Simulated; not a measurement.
# What other settings do to the phonons of KCl (model cell, started as layered BN type)

Aim: a phonon run on KCl (model cell, started as layered BN type) at the usual settings, then tests of other inputs against it.

Method: DFT PBEsol, scalar-relativistic, plane waves, PAW.

The structure was built from a prototype and need not be the compound's stable phase.

## Step 1: The starting structure

Symmetry: P6_3/mmc, No. 194, hexagonal system. The conventional cell has a = 5.300 Å, b = 5.300 Å, c = 6.186 Å, α = 90.00°, β = 90.00°, γ = 120.00°. Nearest to K lie 5 Cl at 3.06 to 3.09 Å. Nearest to Cl lie 5 K at 3.06 to 3.09 Å. Farther neighbours and most contacts between anions are not listed.

## Step 2: Modes at Γ

The cell comes from relaxations at this level that are not shown. The zone centre comes first: it holds the modes that light can see, as far as symmetry allows. The response to a homogeneous field gives the Born charges and the dielectric tensor, and its change with displacement the Raman tensors.

Contents of input.yaml:

```yaml
crystal:
  lattice:
    - [5.2996135067, 0.0, 0.0]
    - [-2.6498067533, 4.589599927, 0.0]
    - [0.0, 0.0, 6.186275813]
  atoms:
    - { symbol: K, position: [0.3333333333, 0.6666666667, 0.25] }
    - { symbol: K, position: [0.6666666667, 0.3333333333, 0.75] }
    - { symbol: Cl, position: [0.6666666667, 0.3333333333, 0.25] }
    - { symbol: Cl, position: [0.3333333333, 0.6666666667, 0.75] }
kpoints:
  mp_grid: { grid: [6, 6, 4] }
hamiltonian:
  xc: pbesol
scf:
  occupations: { method: fixed }
output:
  eigenvalues: true
phonons:
  method: dfpt
  dielectric: true
  rigid_motions: translations
  raman: true
```

On the command line:

```console
> dft run input.yaml --threads 4 --pin off --max-ram 7168MiB --backend cpu --events-out ev --progress --plain --runs-dir out
```

Numbers of over 12 decimals in the logs are rounded to 6 here.

The program printed:

```text
Engine: dft, x86_64-unknown-linux-gnu
Pseudopotentials: kind: paw
Pseudopotential: K, paw, valence charge 9, recommended cutoff 420 eV (normal), K.paw
Pseudopotential: Cl, paw, valence charge 7, recommended cutoff 420 eV (normal), Cl.paw
Functional definition: PBEsol
  exchange = pbesol_x
  correlation = pbesol_c
Crystal: 4 atoms, lattice volume = 150.469 Å³
Basis set: ecut = 420 eV, 2979 PW (Γ), exchange–correlation on 72×72×96 points (8 copies of the dense FFT grid, shifted against one another)
Bands: 20, of which v1, the nominal top of the filled ones, is band 16 counted from 1 (15 counted from 0)
Symmetry: 24 space group operations
k-points: 47 of 144 (irreducible under 2 space group operations, time reversal used)
Non-local potential: K, projectors of the file, l = 0: 3, l = 1: 2, l = 2: 2
Non-local potential: Cl, projectors of the file, l = 0: 2, l = 1: 2, l = 2: 2
PAW form: soft (Blöchl's): semilocal exchange-correlation on the pseudo side does not see the compensation charge
PAW frozen core: K, regenerated for the run's functional, and the local potential with it (the file was generated under x = pbe(κ = 0.804, μ = 0.219515), c = pbe(β = 0.066725))
PAW frozen core: Cl, regenerated for the run's functional, and the local potential with it (the file was generated under x = pbe(κ = 0.804, μ = 0.219515), c = pbe(β = 0.066725))
PAW one-centre angular grid: K, 110 points (default); XC on 64 Gauss nodes
PAW one-centre angular grid: Cl, 110 points (default); XC on 64 Gauss nodes
Initial density: superposition of atomic densities (neutral atoms: chi_scale 0, normalization atom), corrected by the library's trained network
Initial wavefunctions: pseudopotential atomic-orbital guess
Functional: x = pbesol(κ = 0.804, μ = 0.123457), c = pbesol(β = 0.046)
SCF iter   1: F=—  HF=-5161.284576 eV  |F-HF|=—  |Δ(HF+E_count)|=         —  Δρ=2.59e-3  dr2=1.21e-2  ethr=1.77e-3  ⟨swp⟩=4.9  Hψ=4025  notcnv=0  defer=85
preconditioner: auto → Resta (q_TF=auto, 2.108 Å⁻¹)  ε∞=2.3  [insulator: Δε(μ)=4.710 eV  Ē_g=13.876 eV  n_scr=22 (ndim 8)  ℏωp=16.0 eV  f_vac=0.249  ε∞_Penn≈2.3]
SCF iter   2: F=—  HF=-5161.279735 eV  |F-HF|=—  |Δ(HF+E_count)|=   4.84e-3  Δρ=9.32e-4  dr2=1.09e-3  ethr=3.78e-5  ⟨swp⟩=2.9  Hψ=2009  notcnv=0  defer=94
SCF iter   3: F=—  HF=-5161.279781 eV  |F-HF|=—  |Δ(HF+E_count)|=   4.52e-5  Δρ=2.81e-4  dr2=8.38e-5  ethr=3.42e-6  ⟨swp⟩=2.0  Hψ=1319  notcnv=0  defer=93
SCF iter   4: F=—  HF=-5161.279879 eV  |F-HF|=—  |Δ(HF+E_count)|=   9.86e-5  Δρ=3.93e-5  dr2=3.59e-6  ethr=2.62e-7  ⟨swp⟩=2.1  Hψ=1355  notcnv=0  defer=93
SCF iter   5: F=—  HF=-5161.279883 eV  |F-HF|=—  |Δ(HF+E_count)|=   3.60e-6  Δρ=2.12e-5  dr2=7.99e-7  ethr=1.12e-8  ⟨swp⟩=2.0  Hψ=1772  notcnv=0  defer=57
SCF iter   6: F=—  HF=-5161.279884 eV  |F-HF|=—  |Δ(HF+E_count)|=   1.50e-6  Δρ=6.64e-6  dr2=6.84e-8  ethr=2.50e-9  ⟨swp⟩=3.0  Hψ=1756  notcnv=0  defer=32
SCF iter   7: F=—  HF=-5161.279884 eV  |F-HF|=—  |Δ(HF+E_count)|=   5.64e-8  Δρ=1.02e-6  dr2=1.32e-9  ethr=2.14e-10  ⟨swp⟩=2.1  Hψ=1688  notcnv=0  defer=32
SCF iter   8: F=-5161.279884 eV  HF=-5161.279884 eV  |F-HF|=6.18e-11  |Δ(HF+E_count)|=   2.87e-9  Δρ=1.32e-7  dr2=2.29e-11  ethr=1.00e-12  ⟨swp⟩=10.5  Hψ=6477  notcnv=0
SCF 1 converged in 8 iterations: F = -5161.279884 eV  dr2 = 2.29e-11
  greatest PAW one-centre occupation: 0.987 electrons in one spin orbital (limit 2), on the K atom at site 1 (counted from 0), in its partial waves of l = 0
DFPT response loops at Γ: preconditioner auto → none (the input reference at scf.mixing.eps_inf says where Resta's filter doesn't serve); β = 0.50; Broyden in place of MSR1
── the response to a field inside a basis, on 6×6×4 k-points: an SCF that follows is theirs, and a resumed run solves both again ──
Bands: 17, of which v1, the nominal top of the filled ones, is band 16 counted from 1 (15 counted from 0)
k-points: 24 of 144 (irreducible under 8 space group operations)
Initial density: handed on by an earlier stage of this run
Initial wavefunctions: pseudopotential atomic-orbital guess (no wavefunctions were taken with the density)
Eigensolver: Dense (24 Hₖ)
SCF iter   1: F=—  HF=-5161.276024 eV  |F-HF|=—  |Δ(HF+E_count)|=         —  Δρ=7.63e-5  dr2=1.30e-6  ethr=1.00e-1
preconditioner: auto → Resta (q_TF=auto, 2.108 Å⁻¹)  ε∞=2.6  [insulator: Δε(μ)=5.094 eV  Ē_g=12.756 eV  n_scr=22 (ndim 8)  ℏωp=16.0 eV  f_vac=0.248  ε∞_Penn≈2.6]
SCF iter   2: F=—  HF=-5161.276025 eV  |F-HF|=—  |Δ(HF+E_count)|=   1.54e-6  Δρ=3.90e-5  dr2=3.38e-7  ethr=4.05e-9
SCF iter   3: F=—  HF=-5161.276026 eV  |F-HF|=—  |Δ(HF+E_count)|=   6.34e-7  Δρ=1.43e-6  dr2=1.32e-9  ethr=1.06e-9
SCF iter   4: F=-5161.276026 eV  HF=-5161.276026 eV  |F-HF|=1.29e-10  |Δ(HF+E_count)|=   1.57e-9  Δρ=3.18e-7  dr2=9.62e-11  ethr=4.14e-12
SCF 1 converged in 4 iterations: F = -5161.276026 eV  dr2 = 9.62e-11
DFPT response loops at Γ: mixed as the last ones told, above
DFPT response loops at Γ: mixed as the last ones told, above
DFPT response loops at Γ: mixed as the last ones told, above
SCF converged after 8 iterations
Free energy (F): -5161.279884 eV
Harris-Foulkes:  -5161.279884 eV  (|F-HF|=6.18e-11)
Internal energy: -5161.279884 eV  (E = F + TS)
E sigma→0 (E₀):  -5161.279884 eV
Fermi energy:    -0.373945 eV
--- Per-component energies (eV) ---
  E_band       = -302.252129
  E_kinetic    = 830.808419
  E_local      = -2001.703694  (includes V_loc(G=0)·N_el)
  E_nonlocal   = 84.855812
  E_hartree    = 704.276470
  E_xc         = -479.901792
  E_vxc        = -571.324329  (∫ρ·V_xc dr)
  E_paw        = -2807.287682  (= ΣΔE_a)
  E_vpaw       = -53.441353  (= ΣTr[D̂ρ^β])
  E_aug_tail   = 0.000180  (compensation charges beyond the density's cutoff)
  E_ewald      = -1492.700233
  E_core_change = 0.372635  (= ΣΔE_core)
  E_smearing   = -0.000000  (= −TS)
  E_closure    = 0.000000  (closes the sum)
  Σ components = -5161.279884   (vs F -5161.279884, Δ=0.00e0)
--- Band table (eV; the first three rows and the last of 47) ---
  k-point 0: bands = [... 12 lower, -0.8293, -0.6761, -0.6761, -0.3739, 4.4323, 7.7171, 7.7171, 7.7634]
  k-point 1: bands = [... 12 lower, -0.8168, -0.7094, -0.7094, -0.6513, 4.8339, 6.8923, 8.0991, 8.0991]
  k-point 2: bands = [... 12 lower, -0.7734, -0.7734, -0.7734, -0.7734, 5.7395, 5.7395, 9.0578, 9.0578]
  k-point 46: bands = [... 12 lower, -0.8308, -0.7130, -0.6017, -0.5893, 6.1717, 6.6725, 7.4312, 7.9831]
--- Phonons (Γ-DFPT): 4 representative perturbations + reference, on 47 of 144 k-points (Σ response iterations 12) ---
  k mesh reduced under 2 symmetry operations, with k and −k counted as one. Each operation leaves every solved perturbation unchanged. A smaller set is not considered because the run solves the response to a homogeneous field
  ASR residual: 1.110e-4 → 0.000e0 eV/Å²; symmetrization residual: 4.857e-6 eV/Å²
  ASR residual per site (eV/Å²): 9.10e-5 9.10e-5 1.11e-4 1.11e-4
  Γ frequencies (cm⁻¹): 0.00 0.00 0.00 59.47 59.47 97.89 145.27 145.27 145.97 146.37 146.37 154.91
  ε∞ (high-frequency dielectric tensor):
        2.030468     0.000000     0.000000
        0.000000     2.030468     0.000000
        0.000000     0.000000     2.136103
  ε⁰ (static dielectric tensor: ions relaxed, cell fixed):
        3.741783     0.000000    -0.000000
        0.000000     3.741783     0.000000
       -0.000000     0.000000     4.333707
  ε⁰ − ε∞ (ionic part):
        1.711314     0.000000    -0.000000
        0.000000     1.711314     0.000000
       -0.000000     0.000000     2.197604
  softest optical mode at Γ: 59.47 cm⁻¹; the repairs (sum rule, projections) moved no ω² at Γ by more than (1.14 cm⁻¹)²
  Born effective charges Z* (e; rows j = field, columns β = displacement):
    site 0:
         1.02092    0.00000    0.00000
         0.00000    1.02092    0.00000
         0.00000    0.00000    1.15370
    site 1:
         1.02092    0.00000    0.00000
         0.00000    1.02092    0.00000
         0.00000    0.00000    1.15370
    site 2:
        -1.02092   -0.00000   -0.00000
        -0.00000   -1.02092   -0.00000
         0.00000   -0.00000   -1.15370
    site 3:
        -1.02092   -0.00000    0.00000
        -0.00000   -1.02092   -0.00000
         0.00000   -0.00000   -1.15370
  Z* charge neutrality: 2.130e-5 e pre-enforcement
  k-mesh period / interband length: 24.7 Å / 1.23 Å = 20.07 at k = (0.0000, 0.0000, 0.0000), direct gap 4.806 eV — 14 or more, which is no proof of convergence
  Raman tensors (in the event stream and the table raman_tensors.tsv): an entry may err by 1.6e-3 Å², one of the second-order susceptibility by 1.7e-20 pm/V (basis, points and sum rule); their sum over the sites missed zero by 2.220e-16 Å² ahead of its enforcement
  optical modes at Γ without the LO–TO term, one row a degenerate level:
      ω (cm⁻¹)  modes    IR ((D/Å)²/amu)  static Raman (Å⁴/amu)  depolarisation
         59.47      2             0.0000                 0.0627           0.750
         97.89      1             0.0000                 0.0000               —
        145.27      2             0.0000                 3.9201           0.750
        145.97      1             3.3033                 0.0000               —
        146.37      2             5.1733                 0.0000               —
        154.91      1             0.0000                 0.0000               —
  optical modes at Γ + LO–TO along q̂ = [1.0000, 0.0000, 0.0000]:
      ω (cm⁻¹)  modes    IR ((D/Å)²/amu)  static Raman (Å⁴/amu)  depolarisation
         59.47      2             0.0000                 0.0627           0.750
         97.89      1             0.0000                 0.0000               —
        145.27      2             0.0000                 3.9201           0.750
        145.97      1             3.3033                 0.0000               —
        146.37      1             2.5866                 0.0000               —
        154.91      1             0.0000                 0.0000               —
        198.70      1             2.5866                 0.0000               —
  optical modes at Γ + LO–TO along q̂ = [0.0000, 1.0000, 0.0000]:
      ω (cm⁻¹)  modes    IR ((D/Å)²/amu)  static Raman (Å⁴/amu)  depolarisation
         59.47      2             0.0000                 0.0627           0.750
         97.89      1             0.0000                 0.0000               —
        145.27      2             0.0000                 3.9201           0.750
        145.97      1             3.3033                 0.0000               —
        146.37      1             2.5866                 0.0000               —
        154.91      1             0.0000                 0.0000               —
        198.70      1             2.5866                 0.0000               —
  optical modes at Γ + LO–TO along q̂ = [0.0000, 0.0000, 1.0000]:
      ω (cm⁻¹)  modes    IR ((D/Å)²/amu)  static Raman (Å⁴/amu)  depolarisation
         59.47      2             0.0000                 0.0627           0.750
         97.89      1             0.0000                 0.0000               —
        145.27      2             0.0000                 3.9201           0.750
        146.37      2             5.1733                 0.0000               —
        154.91      1             0.0000                 0.0000               —
        207.91      1             3.3033                 0.0000               —
```

Run time: 75 s. Hardware: 4 threads of Intel Xeon Platinum 8488C (Sapphire Rapids), shared host; peak memory 1.4 GiB; 4.7 min of CPU time.

In the SCF lines HF is the Harris–Foulkes energy and dr2 the Hartree energy of the density residual, in eV; the loop may stop once dr2 is under the threshold and the program's other checks hold. Hψ counts applications of the Hamiltonian.

Numbers from this step:

```yaml
gap_on_the_k_mesh: 4.806 eV
volume_per_atom: 37.62 Å³
sum_rule_residual_before_enforcement: 1.11e-4 eV/Å²
miss_of_the_charge_sum_rule: 2.13e-5 e
point_group: 6/mmm
highest_optical_mode_at_the_zone_centre_no_lo_to_term: 154.9 cm⁻¹
lowest_optical_zone_centre_mode: 59.47 cm⁻¹
mean_high_frequency_dielectric_constant: 2.066
largest_born_charge_third_of_the_trace: 1.065 e
mean_static_dielectric_constant: 3.939
top_of_the_zone_centre_spectrum_with_the_field: 207.9 cm⁻¹
```

Without the LO-TO term. Patterns of degenerate modes are one choice out of their space. The modes at Γ (shares of kinetic energy by element, %):

| mode | frequency (cm⁻¹) | symmetry | K % | Cl % |
| --- | --- | --- | --- | --- |
| 1 | 0.0 | acoustic | 52 | 48 |
| 2 | 0.0 | acoustic | 52 | 48 |
| 3 | 0.0 | acoustic | 52 | 48 |
| 4 | 59.5 | E2g | 52 | 48 |
| 5 | 59.5 | E2g | 52 | 48 |
| 6 | 97.9 | B1g | 54 | 46 |
| 7 | 145.3 | E2g | 48 | 52 |
| 8 | 145.3 | E2g | 48 | 52 |
| 9 | 146.0 | A2u | 48 | 52 |
| 10 | 146.4 | E1u | 48 | 52 |
| 11 | 146.4 | E1u | 48 | 52 |
| 12 | 154.9 | B1g | 46 | 54 |

Displacements in mode 4 (59.5 cm⁻¹), the largest set to 1:
```
K1   0.00 -0.99  0.00
K2   0.00  0.99  0.00
Cl3  0.00 -1.00  0.00
Cl4  0.00  1.00  0.00
```

Displacements in mode 12 (154.9 cm⁻¹), the largest set to 1:
```
K1   0.00  0.00  0.88
K2   0.00  0.00 -0.88
Cl3  0.00  0.00  1.00
Cl4  0.00  0.00 -1.00
```

Before it was imposed, the acoustic sum rule was missed by 1.1e-4 eV/Å² and the charge sum rule by 2.1e-5 e. Small misses are needed for a sound result but don't prove that mesh and cutoff are converged. The lowest optical mode is real, 59.5 cm⁻¹.

## Step 3: Response at finite wavevector

The mesh has a single point along some directions, so zone-edge points there are not solved. Linear response on a 2×2×1 q mesh gives force constants as far as a supercell of that size would, and the tensors from the zone-centre run are typed in so that the long-range dipole term is interpolated apart.

input.yaml, the sections that differ from step 2:

```yaml
phonons:
  method: dfpt
  qmesh: [2, 2, 1]
  temperatures: { t_max: 1000, t_step: 50 }
  qpath:
    path:
      - [[0.0, 0.0, 0.0], [0.5, 0.0, 0.0], [0.33333333, 0.33333333, 0.0], [0.0, 0.0, 0.0], [0.0, 0.0, 0.5], [0.5, 0.0, 0.5], [0.33333333, 0.33333333, 0.5], [0.0, 0.0, 0.5]]
      - [[0.5, 0.0, 0.5], [0.5, 0.0, 0.0]]
      - [[0.33333333, 0.33333333, 0.5], [0.33333333, 0.33333333, 0.0]]
    npoints: 10
  non_analytic_term:
    high_frequency_dielectric_tensor: [[2.0305, 0.0, 0.0], [0.0, 2.0305, 0.0], [0.0, 0.0, 2.1361]]
    born_effective_charges:
      - { species: K, tensor: [[1.0209, 0.0, 0.0], [0.0, 1.0209, 0.0], [0.0, 0.0, 1.1537]] }
      - { species: K, tensor: [[1.0209, 0.0, 0.0], [0.0, 1.0209, 0.0], [0.0, 0.0, 1.1537]] }
      - { species: Cl, tensor: [[-1.0209, 0.0, 0.0], [0.0, -1.0209, 0.0], [0.0, 0.0, -1.1537]] }
      - { species: Cl, tensor: [[-1.0209, 0.0, 0.0], [0.0, -1.0209, 0.0], [0.0, 0.0, -1.1537]] }
    source: "zone-centre run at this cell"
# crystal, kpoints, hamiltonian, scf, output: as in step 2
```

The program printed:

```text
Warning: phonons: the dynamical matrix that this run interpolates holds no multipole term above the dipole-dipole one, and a site of this crystal is no centre of inversion, so its interpolated transverse optical and acoustic branches and sound speeds can stay off near Gamma, and the density of states and the thermodynamics with them. What a run solves at a wave vector of phonons.qpoints, Gamma apart, where the deck admits one, is free of this, and under fd what a larger phonons.supercell samples
[...]
Crystal: 4 atoms, lattice volume = 150.469 Å³
Basis set: ecut = 420 eV, 2979 PW (Γ), exchange–correlation on 72×72×96 points (8 copies of the dense FFT grid, shifted against one another)
Bands: 20, of which v1, the nominal top of the filled ones, is band 16 counted from 1 (15 counted from 0)
Symmetry: 24 space group operations
k-points: 21 of 144
[...]
SCF iter   1: F=—  HF=-5161.284415 eV  |F-HF|=—  |Δ(HF+E_count)|=         —  Δρ=2.59e-3  dr2=1.21e-2  ethr=1.77e-3  ⟨swp⟩=4.9  Hψ=1822  notcnv=0  defer=37
[...]
SCF iter   9: F=-5161.279884 eV  HF=-5161.279884 eV  |F-HF|=9.09e-13  |Δ(HF+E_count)|=  5.64e-11  Δρ=1.16e-8  dr2=2.87e-13  ethr=1.00e-12  ⟨swp⟩=8.9  Hψ=2570  notcnv=0
SCF 1 converged in 9 iterations: F = -5161.279884 eV  dr2 = 2.87e-13
[...]
NSCF: frozen V_eff on 21 k-points
[...]
DFPT response loops at q = (0, 0, 0) (fractional): preconditioner auto → none (the input reference at scf.mixing.eps_inf says where Resta's filter doesn't serve); β = 0.50; Broyden in place of MSR1
[...]
SCF converged after 9 iterations
Free energy (F): -5161.279884 eV
[...]
Internal energy: -5161.279884 eV  (E = F + TS)
E sigma→0 (E₀):  -5161.279884 eV
Fermi energy:    -0.373944 eV
[...]
--- Band table (eV; the first three rows and the last of 21) ---
  k-point 0: bands = [... 12 lower, -0.8293, -0.6761, -0.6761, -0.3739, 4.4323, 7.7171, 7.7171, 7.7634]
  k-point 1: bands = [... 12 lower, -0.8168, -0.7094, -0.7094, -0.6513, 4.8339, 6.8923, 8.0991, 8.0991]
  k-point 2: bands = [... 12 lower, -0.7734, -0.7734, -0.7734, -0.7734, 5.7395, 5.7395, 9.0578, 9.0578]
  k-point 20: bands = [... 12 lower, -0.7446, -0.7446, -0.6379, -0.6379, 6.4792, 6.4792, 8.3010, 8.3010]
--- Phonons (Γ-DFPT): 4 representative perturbations + reference (Σ response iterations 12) ---
  ASR residual: 5.330e-6 → 0.000e0 eV/Å²; symmetrization residual: 1.911e-6 eV/Å²
  ASR residual per site (eV/Å²): 5.21e-6 5.21e-6 5.33e-6 5.33e-6
[...]
--- Phonons (arbitrary-q DFPT): 2 irreducible q on the 2×2×1 mesh ---
  q = [0.0000, 0.0000, 0.0000] (star 1, of the zone-centre solve; hermiticity 2.01e-6, symmetrization 9.96e-11): 0.00 0.00 0.00 59.46 59.46 97.89 145.27 145.27 145.97 146.37 146.37 154.91
  q = [0.0000, -0.5000, 0.0000] (star 3, 6 solved perturbations on 39 of 144 k-point pairs; hermiticity 4.02e-5, symmetrization 2.45e-5): 19.07 53.36 75.10 75.49 97.50 123.85 140.80 143.00 144.42 145.47 149.00 151.99
  sum rule: each row above includes the acoustic sum rule's correction from the zone centre's row sums; it moved no ω² by more than (0.20 cm⁻¹)²
  mesh force constants: q→R imaginary residual 1.36e-17; ASR residual 5.330e-6 → 0.000e0 eV/Å²; symmetrization residual 2.442e-15 eV/Å²
  interpolated dispersion: 94 rows × 12 modes
  density of states and harmonic sums: on the 14×14×10 q-mesh, interpolated from the force constants of a 2×2×1 supercell (with the dipole–dipole term of supplied tensors)
  largest difference from the sums on the solved wave vectors: F 1.21e-1 eV, S 1.86e-4 and C_V 6.44e-5 eV/K
  zero-point energy: 0.082432 eV/cell   skipped modes (ω ≤ 0): 3   left out of the sums: 1.28e-4 of the cell's modes: C_V's classical limit lies that fraction below 3 k_B per atom; for a crystal, a wire or a layer, F and S can be off by more, and a phonons.interpolated_qmesh denser along its periods is the remedy for the sampling
```

Run time: 19 s. Hardware: 4 threads; peak memory 0.8 GiB.

Numbers from this step:

| Property | Result |
| --- | --- |
| sum-rule residual before enforcement | 5.33e-6 eV/Å² |
| lowest optical zone-centre mode | 59.46 cm⁻¹ |
| lowest mode on the q mesh (acoustic modes at Γ apart) | 19.07 cm⁻¹ |
| highest frequency at a solved wavevector (no LO-TO term at Γ) | 154.9 cm⁻¹ |

Frequencies (cm⁻¹) solved at each irreducible wavevector; negative means imaginary. Frequencies by wavevector, by row:

| q in reciprocal lattice units | star | mode 1 | mode 2 | mode 3 | mode 4 | mode 10 | mode 11 | mode 12 |
| --- | --- | --- | --- | --- | --- | --- | --- | --- |
| 0 0 0 | 1 | 0 | 0 | 0 | 59.5 | 146.4 | 146.4 | 154.9 |
| 0 -0.5 0 | 3 | 19.1 | 53.4 | 75.1 | 75.5 | 145.5 | 149 | 152 |

Symmetry leaves 2 wavevectors to solve. The lowest mode among them, the acoustic zeros apart, lies at q = (0, -0.5, 0) and is real, 19.1 cm⁻¹.

[end of part 1 of 2]

[Logs are printed without paths, hosts, clocks, repeated set-up lines and the standing remarks that a program may print on its own settings, such as how far it seeks lower states.]

[Hosts, paths, dates, database ids (printed as entryN), source tags and the programs' standing remarks are cut or masked in the printed files.]
